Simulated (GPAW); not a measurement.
# Work function of 1T-ZrSSe monolayer at several levels

Aim: the work function of both faces of 1T-ZrSSe monolayer, and its spread over functionals and bases. Where a layer proves gapped, the work function hangs on where the smearing puts the Fermi level, and the band edges take its place.

Method: GPAW, PAW setups; layer in a repeated cell with vacuum, relaxation of atoms and in-plane cell, in the first sound run; inputs show where later runs differ, in GPAW 26.7.0.

## Step 1: The starting structure

The cell holds 3 atoms: 1 Se, 1 Zr and 1 S. Cell: a = 3.740 Å, b = 3.740 Å, c = 19.302 Å, α = 90.0°, β = 90.0°, γ = 120.0°. Vacuum lies along c.

## Step 2: Relaxing the atoms

Forces are removed first; all later runs use this geometry.

run.py

```python
import json
import numpy as np
from ase import Atoms
from ase.filters import FrechetCellFilter
from ase.optimize import BFGS
from gpaw import GPAW, PW

slab = Atoms(
    ['Se', 'Zr', 'S'],
    positions=[
        [1.87000, 1.07965, 8.00000],
        [0.00000, 0.00000, 9.77468],
        [-0.00000, 2.15929, 11.30226]],
    cell=[[3.74, 0.0, 0.0], [-1.87, 3.23894, 0.0], [0.0, 0.0, 19.3023]],
    pbc=[True, True, True])

slab.calc = GPAW(mode=PW(600), xc='PBE', kpts={'size': (9, 9, 1), 'gamma': True},
                 occupations={'name': 'fermi-dirac', 'width': 0.05}, nbands='160%',
                 convergence={'density': 1e-05}, maxiter=200,
                 symmetry={'tolerance': 1e-3}, txt='slab.txt')
result = {}
# The in-plane cell is free; stress needs a cell that repeats along all three vectors
path = []
opt = BFGS(FrechetCellFilter(slab, mask=[1, 1, 0, 0, 0, 1]), maxstep=0.2)
opt.attach(lambda: path.append((slab.get_potential_energy(), slab.positions.tolist(), slab.get_forces().tolist())))
result['relaxed'] = bool(opt.run(fmax=0.02, steps=45))
result['path'] = path
result['cell'] = slab.cell.tolist()
print('in-plane lattice', slab.cell.cellpar().round(4)[[0, 1, 5]])
energy = slab.get_potential_energy()
fermi = slab.calc.get_fermi_level()
v = slab.calc.get_electrostatic_potential().mean((0, 1)) - fermi
n = slab.calc.get_pseudo_density().mean((0, 1))
L = slab.cell[2, 2]
z = np.arange(len(v)) * L / len(v)
low, high = slab.positions[:, 2].min(), slab.positions[:, 2].max()
below, above = np.interp([low - 5.8, high + 5.8], z, v)
slopes = [np.interp(x, z, np.gradient(v, z)) for x in (low - 5.8, high + 5.8)]
eps = np.array([[slab.calc.get_eigenvalues(k, s) for k in range(len(slab.calc.get_ibz_k_points()))]
                for s in range(slab.calc.get_number_of_spins())]) - fermi
top, bottom = eps[eps < 0].max(), eps[eps > 0].min()
dipole = slab.get_dipole_moment()[2]
print(f'energy {energy:.4f} eV, Fermi level {fermi:.4f} eV, dipole {dipole:.5f} e A')
print(f'potential 5.8 A off the faces, from the Fermi level: lower {below:.4f} eV, upper {above:.4f} eV')
print(f'slope of the potential there: lower {slopes[0]:.5f}, upper {slopes[1]:.5f} eV/A')
print(f'nearest levels on the mesh: {top:.4f} and {bottom:.4f} eV')
print('magnetic moment', round(slab.get_magnetic_moment(), 3))
result.update(energy=energy, fermi=fermi, dipole=dipole, below=below, above=above, slopes=slopes, edges=[top, bottom],
              z=z.tolist(), v=v.tolist(), n=n.tolist(), positions=slab.positions.tolist(),
              forces=slab.get_forces(apply_constraint=False).tolist(), moments=slab.get_magnetic_moments().tolist())
json.dump(result, open('result.json', 'w'))
```

The run is started by

```bash
$ OMP_NUM_THREADS=1 OPENBLAS_NUM_THREADS=1 python run.py
```

Log:

```text
Step          Energy          fmax
BFGS:    0      -19.212322        1.341048
BFGS:    1      -19.270822        1.126309
BFGS:    2      -19.383940        0.382368
BFGS:    3      -19.388620        0.231582
BFGS:    4      -19.391831        0.165404
BFGS:    5      -19.400975        0.162229
BFGS:    6      -19.403206        0.086214
BFGS:    7      -19.403637        0.033752
BFGS:    8      -19.403659        0.020513
BFGS:    9      -19.403671        0.007228
in-plane lattice [  3.7367   3.7367 120.    ]
energy -19.4037 eV, Fermi level -2.0067 eV, dipole 0.00418 e A
potential 5.8 A off the faces, from the Fermi level: lower 5.5273 eV, upper 5.5124 eV
slope of the potential there: lower 0.00318, upper 0.00320 eV/A
nearest levels on the mesh: -0.3470 and 0.4049 eV
magnetic moment 0.0
```

Elapsed: 6.2 min, on 1 thread of Arm Neoverse V1, shared host; peak memory 0.37 GiB.

This step gave:

| Property | Result |
| --- | --- |
| dipole along the normal | 0.004183 e·Å |
| levels nearest the Fermi level on the mesh | -0.3470, 0.4049 eV from the Fermi level |

Table of electrostatic potential energy of an electron (without an applied field's), less the Fermi level, planar mean by z:

```csv
z (Å),"electrostatic potential energy of an electron (without an applied field's), less the Fermi level, planar mean (eV)"
0.0,5.52
0.5,5.52
1.0,5.52
1.5,5.52
2.0,5.53
2.5,5.53
3.0,5.53
3.5,5.53
4.0,5.53
4.5,5.53
5.0,5.53
5.5,5.52
6.0,5.47
6.5,5.24
7.0,4.15
7.5,-0.525
8.0,-13.1
8.5,-8.95
9.0,-4.95
9.5,-13.4
10.0,-14.6
10.5,-6.94
11.0,-12.1
11.5,-5.98
12.0,2.74
12.5,4.93
13.0,5.38
13.5,5.48
14.0,5.50
14.5,5.50
15.0,5.51
15.5,5.51
16.0,5.51
16.5,5.51
17.0,5.51
17.5,5.51
18.0,5.52
18.5,5.52
19.0,5.52
```

Pseudo valence density, planar mean against z:

```csv
z (Å),"pseudo valence density, planar mean (e/Å³)"
4,8.1e-6
5,1.6e-4
6,0.00341
7,0.0711
8,0.228
9,0.346
10,0.768
11,0.357
12,0.140
13,0.00664
14,2.8e-4
15,1.2e-5
```

The relaxation lowered the energy of the cell by 0.192 eV (energies extrapolated to zero smearing; the optimiser's log prints free energies). The largest force left on a free atom is 0.0072 eV/Å.

## Step 3: The slab's potential

The work function is the vacuum plateau of the electrostatic potential less the Fermi level; a dipole layer lets the two faces have plateaus of their own.

This step: GPAW, PAW setups; slab in vacuum (GPAW 26.7.0).

The cell differs from the one that the last finished run ended in (c 19.302 → 19.025 Å).

run.py: that of step 2 with these lines changed.

```diff
@@ -3,4 +3,2 @@
 from ase import Atoms
-from ase.filters import FrechetCellFilter
-from ase.optimize import BFGS
 from gpaw import GPAW, PW
@@ -10,21 +8,14 @@
     positions=[
-        [1.87000, 1.07965, 8.00000],
-        [0.00000, 0.00000, 9.77468],
-        [-0.00000, 2.15929, 11.30226]],
-    cell=[[3.74, 0.0, 0.0], [-1.87, 3.23894, 0.0], [0.0, 0.0, 19.3023]],
-    pbc=[True, True, True])
+        [1.86835, 1.07870, 8.00000],
+        [-0.00000, -0.00000, 9.63753],
+        [0.00000, 2.15739, 11.02499]],
+    cell=[[3.73671, 0.0, 0.0], [-1.86835, 3.23609, 0.0], [0.0, 0.0, 19.025]],
+    pbc=[True, True, False])
 
-slab.calc = GPAW(mode=PW(600), xc='PBE', kpts={'size': (9, 9, 1), 'gamma': True},
+slab.calc = GPAW(mode=PW(400), xc='PBE', kpts={'size': (9, 9, 1), 'gamma': True},
                  occupations={'name': 'fermi-dirac', 'width': 0.05}, nbands='160%',
                  convergence={'density': 1e-05}, maxiter=200,
+                 poissonsolver={'dipolelayer': 'xy'},
                  symmetry={'tolerance': 1e-3}, txt='slab.txt')
 result = {}
-# The in-plane cell is free; stress needs a cell that repeats along all three vectors
-path = []
-opt = BFGS(FrechetCellFilter(slab, mask=[1, 1, 0, 0, 0, 1]), maxstep=0.2)
-opt.attach(lambda: path.append((slab.get_potential_energy(), slab.positions.tolist(), slab.get_forces().tolist())))
-result['relaxed'] = bool(opt.run(fmax=0.02, steps=45))
-result['path'] = path
-result['cell'] = slab.cell.tolist()
-print('in-plane lattice', slab.cell.cellpar().round(4)[[0, 1, 5]])
 energy = slab.get_potential_energy()
```

Log:

```text
energy -19.3168 eV, Fermi level -1.9567 eV, dipole 0.00313 e A
potential 5.8 A off the faces, from the Fermi level: lower 5.5440 eV, upper 5.4982 eV
slope of the potential there: lower -0.00003, upper 0.00002 eV/A
nearest levels on the mesh: -0.3465 and 0.4045 eV
magnetic moment 0.0
```

Elapsed: 24 s, on 1 thread; peak memory 0.19 GiB.

This step gave:

```
dipole along the normal                    : 0.003129 e·Å
levels nearest the Fermi level on the mesh : -0.3465, 0.4045 eV from the Fermi level
upper work function                        : 5.498 eV
lower work function                        : 5.544 eV
upper ionisation energy                    : 5.845 eV
```

Electrostatic potential energy of an electron (without an applied field's), less the Fermi level, planar mean against z:

z (Å), electrostatic potential energy of an electron (without an applied field's), less the Fermi level, planar mean (eV) and a bar from the least value:
```
      0.0        5.5 ##############################
      0.5        5.5 ##############################
      1.0        5.5 ##############################
      1.5        5.5 ##############################
      2.0        5.5 ##############################
      2.5        5.5 ##############################
      3.0        5.5 ##############################
      3.5        5.5 ##############################
      4.0        5.5 ##############################
      4.5        5.5 ##############################
      5.0        5.5 ##############################
      5.5        5.5 ##############################
      6.0        5.4 ##############################
      6.5        5.1 #############################
      7.0        3.4 ###########################
      7.5       -3.3 #################
      8.0      -14.7 #
      8.5       -6.4 #############
      9.0       -6.4 #############
      9.5      -15.7 
     10.0      -12.0 #####
     10.5       -7.0 ############
     11.0      -13.3 ###
     11.5       -2.5 ###################
     12.0        3.7 ###########################
     12.5        5.1 #############################
     13.0        5.4 ##############################
     13.5        5.5 ##############################
     14.0        5.5 ##############################
     14.5        5.5 ##############################
     15.0        5.5 ##############################
     15.5        5.5 ##############################
     16.0        5.5 ##############################
     16.5        5.5 ##############################
     17.0        5.5 ##############################
     17.5        5.5 ##############################
     18.0        5.5 ##############################
     18.5        5.5 ##############################
```

The pseudo valence density, planar mean by z:

```csv
z (Å),"pseudo valence density, planar mean (e/Å³)"
4,1.1e-5
5,2.6e-4
6,0.00538
7,0.103
8,0.196
9,0.386
10,0.628
11,0.319
12,0.0973
13,0.00436
14,1.8e-4
15,7.6e-6
```

The layer is gapped, so the Fermi level lies somewhere inside the gap, set by smearing and numerics, and these work functions are no property of the material; the band edges below the vacuum level are. The potential is flat to 2.9e-5 eV/Å where it is read, so the vacuum is wide enough.

## Step 4: Self-consistent run: xc = "RPBE"

The same geometry under RPBE, to see how far the functional moves the levels against the vacuum.

run.py: that of step 3 with these lines changed.

```diff
@@ -14,3 +14,3 @@
 
-slab.calc = GPAW(mode=PW(400), xc='PBE', kpts={'size': (9, 9, 1), 'gamma': True},
+slab.calc = GPAW(mode=PW(400), xc='RPBE', kpts={'size': (9, 9, 1), 'gamma': True},
                  occupations={'name': 'fermi-dirac', 'width': 0.05}, nbands='160%',
```

Log:

```text
energy -18.3704 eV, Fermi level -1.8644 eV, dipole 0.00280 e A
potential 5.8 A off the faces, from the Fermi level: lower 5.4519 eV, upper 5.4109 eV
slope of the potential there: lower -0.00003, upper 0.00002 eV/A
nearest levels on the mesh: -0.3686 and 0.4265 eV
magnetic moment 0.0
```

Wall time 24 s (1 thread); peak memory 0.19 GiB.

This step gave:

```
dipole along the normal                    : 0.002804 e·Å
levels nearest the Fermi level on the mesh : -0.3686, 0.4265 eV from the Fermi level
upper work function                        : 5.411 eV
lower work function                        : 5.452 eV
upper ionisation energy                    : 5.779 eV
```

Table of electrostatic potential energy of an electron (without an applied field's), less the Fermi level, planar mean by z:

z (Å), electrostatic potential energy of an electron (without an applied field's), less the Fermi level, planar mean (eV) and a bar from the least value:
```
      0.0        5.4 ##############################
      0.5        5.5 ##############################
      1.0        5.5 ##############################
      1.5        5.5 ##############################
      2.0        5.5 ##############################
      2.5        5.5 ##############################
      3.0        5.5 ##############################
      3.5        5.5 ##############################
      4.0        5.5 ##############################
      4.5        5.5 ##############################
      5.0        5.4 ##############################
      5.5        5.4 ##############################
      6.0        5.3 ##############################
      6.5        5.0 #############################
      7.0        3.3 ###########################
      7.5       -3.4 #################
      8.0      -14.8 #
      8.5       -6.5 #############
      9.0       -6.5 #############
      9.5      -15.8 
     10.0      -12.1 #####
     10.5       -7.1 ############
     11.0      -13.4 ###
     11.5       -2.6 ###################
     12.0        3.6 ###########################
     12.5        5.0 #############################
     13.0        5.3 ##############################
     13.5        5.4 ##############################
     14.0        5.4 ##############################
     14.5        5.4 ##############################
     15.0        5.4 ##############################
     15.5        5.4 ##############################
     16.0        5.4 ##############################
     16.5        5.4 ##############################
     17.0        5.4 ##############################
     17.5        5.4 ##############################
     18.0        5.4 ##############################
     18.5        5.4 ##############################
```

Pseudo valence density, planar mean against z:

z (Å), pseudo valence density, planar mean (e/Å³) and a bar from the least value:
```
     0.00      0.000 
     0.42      0.000 
     1.06      0.000 
     1.48      0.000 
     2.11      0.000 
     2.54      0.000 
     2.96      0.000 
     3.59      0.000 
     4.02      0.000 
     4.65      0.000 
     5.07      0.000 
     5.50      0.001 
     6.13      0.008 
     6.55      0.028 #
     7.19      0.165 ######
     7.61      0.311 ###########
     8.03      0.188 ######
     8.67      0.347 ############
     9.09      0.418 ##############
     9.72      0.883 ##############################
    10.15      0.495 #################
    10.78      0.383 #############
    11.20      0.319 ###########
    11.63      0.233 ########
    12.26      0.043 #
    12.68      0.011 
    13.32      0.002 
    13.74      0.000 
    14.16      0.000 
    14.80      0.000 
    15.22      0.000 
    15.85      0.000 
    16.28      0.000 
    16.70      0.000 
    17.33      0.000 
    17.76      0.000 
    18.39      0.000 
    18.81      0.000
```

Force by atom:

```csv
atom,x (eV/Å),y (eV/Å),z (eV/Å),size
Se1,0.000,0.000,-0.197,0.197
Zr2,0.000,0.000,0.001,0.001
S3,0.000,0.000,0.197,0.197
```

The highest filled level lies 0.369 eV under the Fermi level, so the ionisation energy from the upper face is 5.411 + 0.369 = 5.779 eV, against 5.845 eV in the base run.

## Step 5: Self-consistent run: xc = "revPBE"

The same geometry under revPBE, to see how far the functional moves the levels against the vacuum.

run.py: that of step 4 with these lines changed.

```diff
@@ -14,3 +14,3 @@
 
-slab.calc = GPAW(mode=PW(400), xc='RPBE', kpts={'size': (9, 9, 1), 'gamma': True},
+slab.calc = GPAW(mode=PW(400), xc='revPBE', kpts={'size': (9, 9, 1), 'gamma': True},
                  occupations={'name': 'fermi-dirac', 'width': 0.05}, nbands='160%',
```

Log:

```text
energy -18.4953 eV, Fermi level -1.8719 eV, dipole 0.00289 e A
potential 5.8 A off the faces, from the Fermi level: lower 5.4519 eV, upper 5.4096 eV
slope of the potential there: lower -0.00003, upper 0.00002 eV/A
nearest levels on the mesh: -0.3627 and 0.4206 eV
magnetic moment 0.0
```

Wall time 23 s (1 thread); peak memory 0.2 GiB.

This step gave:

| Property | Result |
| --- | --- |
| dipole along the normal | 0.002890 e·Å |
| levels nearest the Fermi level on the mesh | -0.3627, 0.4206 eV from the Fermi level |
| upper work function | 5.410 eV |
| upper ionisation energy | 5.772 eV |

Table of electrostatic potential energy of an electron (without an applied field's), less the Fermi level, planar mean by z:

```csv
z (Å),"electrostatic potential energy of an electron (without an applied field's), less the Fermi level, planar mean (eV)"
0.0,5.43
0.5,5.45
1.0,5.45
1.5,5.45
2.0,5.45
2.5,5.45
3.0,5.45
3.5,5.45
4.0,5.45
4.5,5.45
5.0,5.45
5.5,5.43
6.0,5.35
6.5,4.99
7.0,3.35
7.5,-3.38
8.0,-14.8
8.5,-6.46
9.0,-6.47
9.5,-15.7
10.0,-12.1
10.5,-7.11
11.0,-13.4
11.5,-2.60
12.0,3.62
12.5,5.05
13.0,5.33
13.5,5.39
14.0,5.41
14.5,5.41
15.0,5.41
15.5,5.41
16.0,5.41
16.5,5.41
17.0,5.41
17.5,5.41
18.0,5.41
18.5,5.41
```

The highest filled level lies 0.363 eV under the Fermi level, so the ionisation energy from the upper face is 5.410 + 0.363 = 5.772 eV, against 5.845 eV in the base run.

## Step 6: Self-consistent run: xc = "vdW-DF2"

The same geometry under vdW-DF2, to see how far the functional moves the levels against the vacuum (the van der Waals functionals take revPBE setups).

run.py: that of step 5 with these lines changed.

```diff
@@ -14,3 +14,3 @@
 
-slab.calc = GPAW(mode=PW(400), xc='revPBE', kpts={'size': (9, 9, 1), 'gamma': True},
+slab.calc = GPAW(mode=PW(400), xc='vdW-DF2', kpts={'size': (9, 9, 1), 'gamma': True},
                  occupations={'name': 'fermi-dirac', 'width': 0.05}, nbands='160%',
```

Log:

```text
energy -191.2169 eV, Fermi level -2.1608 eV, dipole 0.00268 e A
potential 5.8 A off the faces, from the Fermi level: lower 5.8564 eV, upper 5.8173 eV
slope of the potential there: lower -0.00006, upper 0.00004 eV/A
nearest levels on the mesh: -0.3878 and 0.4459 eV
magnetic moment 0.0
```

The job ended after 33 s (1 thread; peak memory 0.35 GiB).

Numbers from this step:

```
dipole along the normal                    : 0.002684 e·Å
levels nearest the Fermi level on the mesh : -0.3878, 0.4459 eV from the Fermi level
upper work function                        : 5.817 eV
lower work function                        : 5.856 eV
upper ionisation energy                    : 6.205 eV
```

The highest filled level lies 0.388 eV under the Fermi level, so the ionisation energy from the upper face is 5.817 + 0.388 = 6.205 eV, against 5.845 eV in the base run.

## Step 7: OptPBE vdW: xc = "optPBE-vdW"

The same geometry under optPBE-vdW, to see how far the functional moves the levels against the vacuum (the van der Waals functionals take revPBE setups).

run.py: that of step 6 with these lines changed.

```diff
@@ -14,3 +14,3 @@
 
-slab.calc = GPAW(mode=PW(400), xc='vdW-DF2', kpts={'size': (9, 9, 1), 'gamma': True},
+slab.calc = GPAW(mode=PW(400), xc='optPBE-vdW', kpts={'size': (9, 9, 1), 'gamma': True},
                  occupations={'name': 'fermi-dirac', 'width': 0.05}, nbands='160%',
```

Log:

```text
energy -49.8546 eV, Fermi level -2.0977 eV, dipole 0.00335 e A
potential 5.8 A off the faces, from the Fermi level: lower 5.7396 eV, upper 5.6905 eV
slope of the potential there: lower -0.00003, upper 0.00002 eV/A
nearest levels on the mesh: -0.3688 and 0.4269 eV
magnetic moment 0.0
```

Elapsed: 32 s, on 1 thread; peak memory 0.35 GiB.

Numbers from this step:

```yaml
dipole_along_the_normal: 0.003350 e·Å
levels_nearest_the_fermi_level_on_the_mesh: -0.3688, 0.4269 eV from the Fermi level
upper_work_function: 5.690 eV
lower_work_function: 5.740 eV
upper_ionisation_energy: 6.059 eV
```

The electrostatic potential energy of an electron (without an applied field's), less the Fermi level, planar mean by z:

```csv
z (Å),"electrostatic potential energy of an electron (without an applied field's), less the Fermi level, planar mean (eV)"
0.0,5.72
0.5,5.74
1.0,5.74
1.5,5.74
2.0,5.74
2.5,5.74
3.0,5.74
3.5,5.74
4.0,5.74
4.5,5.74
5.0,5.73
5.5,5.71
6.0,5.62
6.5,5.23
7.0,3.53
7.5,-3.26
8.0,-14.7
8.5,-6.40
9.0,-6.44
9.5,-15.7
10.0,-12.0
10.5,-7.04
11.0,-13.3
11.5,-2.47
12.0,3.80
12.5,5.28
13.0,5.60
13.5,5.67
14.0,5.69
14.5,5.69
15.0,5.69
15.5,5.69
16.0,5.69
16.5,5.69
17.0,5.69
17.5,5.69
18.0,5.69
18.5,5.69
```

The highest filled level lies 0.369 eV under the Fermi level, so the ionisation energy from the upper face is 5.690 + 0.369 = 6.059 eV, against 5.845 eV in the base run.

(Continued in part 2 of 2.)

[Logs are printed without paths, hosts, clocks, repeated set-up lines and the standing remarks that a program may print on its own settings, such as how far it seeks lower states.]

[Hosts, paths, dates, database ids (printed as entryN), source tags and the programs' standing remarks are cut or masked in the printed files.]
